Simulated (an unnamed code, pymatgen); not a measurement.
**Powder pattern of Mg5Zr**

```cif
data_sample
_cell_length_a 8.17795
_cell_length_b 8.17795
_cell_length_c 8.17795
_cell_angle_alpha 90.0000
_cell_angle_beta 90.0000
_cell_angle_gamma 90.0000
_space_group_name_H-M_alt 'P 1'
_space_group_IT_number 1
loop_
_space_group_symop_operation_xyz
  'x,y,z'
loop_
_atom_site_label
_atom_site_type_symbol
_atom_site_fract_x
_atom_site_fract_y
_atom_site_fract_z
_atom_site_occupancy
  Zr1 Zr 0.000000 0.000000 0.000000 1
  Zr2 Zr 0.000000 0.500000 0.500000 1
  Zr3 Zr 0.500000 0.000000 0.500000 1
  Zr4 Zr 0.500000 0.500000 0.000000 1
  Mg1 Mg 0.87414 0.37414 0.87414 1
  Mg2 Mg 0.37414 0.12586 0.12586 1
  Mg3 Mg 0.12586 0.37414 0.12586 1
  Mg4 Mg 0.62586 0.12586 0.87414 1
  Mg5 Mg 0.250000 0.250000 0.750000 1
  Mg6 Mg 0.87414 0.87414 0.37414 1
  Mg7 Mg 0.37414 0.62586 0.62586 1
  Mg8 Mg 0.12586 0.87414 0.62586 1
  Mg9 Mg 0.62586 0.62586 0.37414 1
  Mg10 Mg 0.250000 0.750000 0.250000 1
  Mg11 Mg 0.37414 0.37414 0.37414 1
  Mg12 Mg 0.87414 0.12586 0.62586 1
  Mg13 Mg 0.62586 0.37414 0.62586 1
  Mg14 Mg 0.12586 0.12586 0.37414 1
  Mg15 Mg 0.750000 0.250000 0.250000 1
  Mg16 Mg 0.37414 0.87414 0.87414 1
  Mg17 Mg 0.87414 0.62586 0.12586 1
  Mg18 Mg 0.62586 0.87414 0.12586 1
  Mg19 Mg 0.12586 0.62586 0.87414 1
  Mg20 Mg 0.750000 0.750000 0.750000 1
```

The structure is made up (other elements in a known structure type) and was relaxed with DFT (PBE) in that symmetry; it need not be stable.

Q: Which lines appear with neutrons of λ = 1.909 Å between 10° and 90°, and how strong are they (lines of intensity 1 or more; isotropic B of 0.25 Å² (Zr) and 0.39 Å² (Mg))?

| 2θ (°) | d (Å) | I | hkl |
| --- | --- | --- | --- |
| 23.326 | 4.7215 | 1.7 | 111 |
| 38.553 | 2.8913 | 27.6 | 220 |
| 45.549 | 2.4657 | 100.0 | 311 |
| 47.697 | 2.3608 | 36.9 | 222 |
| 55.662 | 2.0445 | 3.6 | 400 |
| 69.750 | 1.6693 | 20.4 | 422 |
| 74.670 | 1.5738 | 60.4 | 511, 333 |
| 82.637 | 1.4457 | 59.7 | 440 |
| 87.340 | 1.3823 | 1.1 | 531 |

The strongest lines are 311 at 45.55°, 511+333 at 74.67° and 440 at 82.64°. These are simulated lines (pymatgen; kinematic powder neutron diffraction, constant wavelength, bound coherent scattering lengths of natural elements, Lorentz factor 1/(sin² θ cos θ), nuclear scattering alone).

Intensity goes as |F|² × multiplicity × Lorentz factor, with F = Σ b exp(−B s²) × Σ exp 2πi(hx + ky + lz) over the elements, s = sin θ/λ (b in fm):

| hkl | s (Å⁻¹) | Zr: b·T × phase sum | Mg: b·T × phase sum | abs F | m | L | I |
| --- | --- | --- | --- | --- | --- | --- | --- |
| 311 | 0.203 | 7.09 × (4.00) | 5.29 × (5.69-9.62i) | 77.5 | 24 | 7.2 | 100.0 |
| 440 | 0.346 | 6.95 × (4.00) | 5.13 × (19.99) | 130.4 | 12 | 3.1 | 59.7 |
| 400 | 0.245 | 7.05 × (4.00) | 5.25 × (-12.00) | 34.8 | 6 | 5.2 | 3.6 |

For 311, |F| is 58 % of what all atoms in phase would give; for 400 it is 26 %.

Wall times of the underlying runs (Mg5Zr), all on 4 threads of Intel Xeon Platinum 8488C (Sapphire Rapids), shared host:

| program | run | level | atoms | k-mesh | cutoff | wall time |
| --- | --- | --- | --- | --- | --- | --- |
| pymatgen | neutron powder pattern | – | – | – | – | 1.2 s |
| unnamed code | cell relaxation | PBE | 6 | 6×6×6 | 420 eV | 6.1 s |

[Logs are printed without paths, hosts, clocks, repeated set-up lines and the standing remarks that a program may print on its own settings, such as how far it seeks lower states.]

[A formula made up here can match a known compound.]
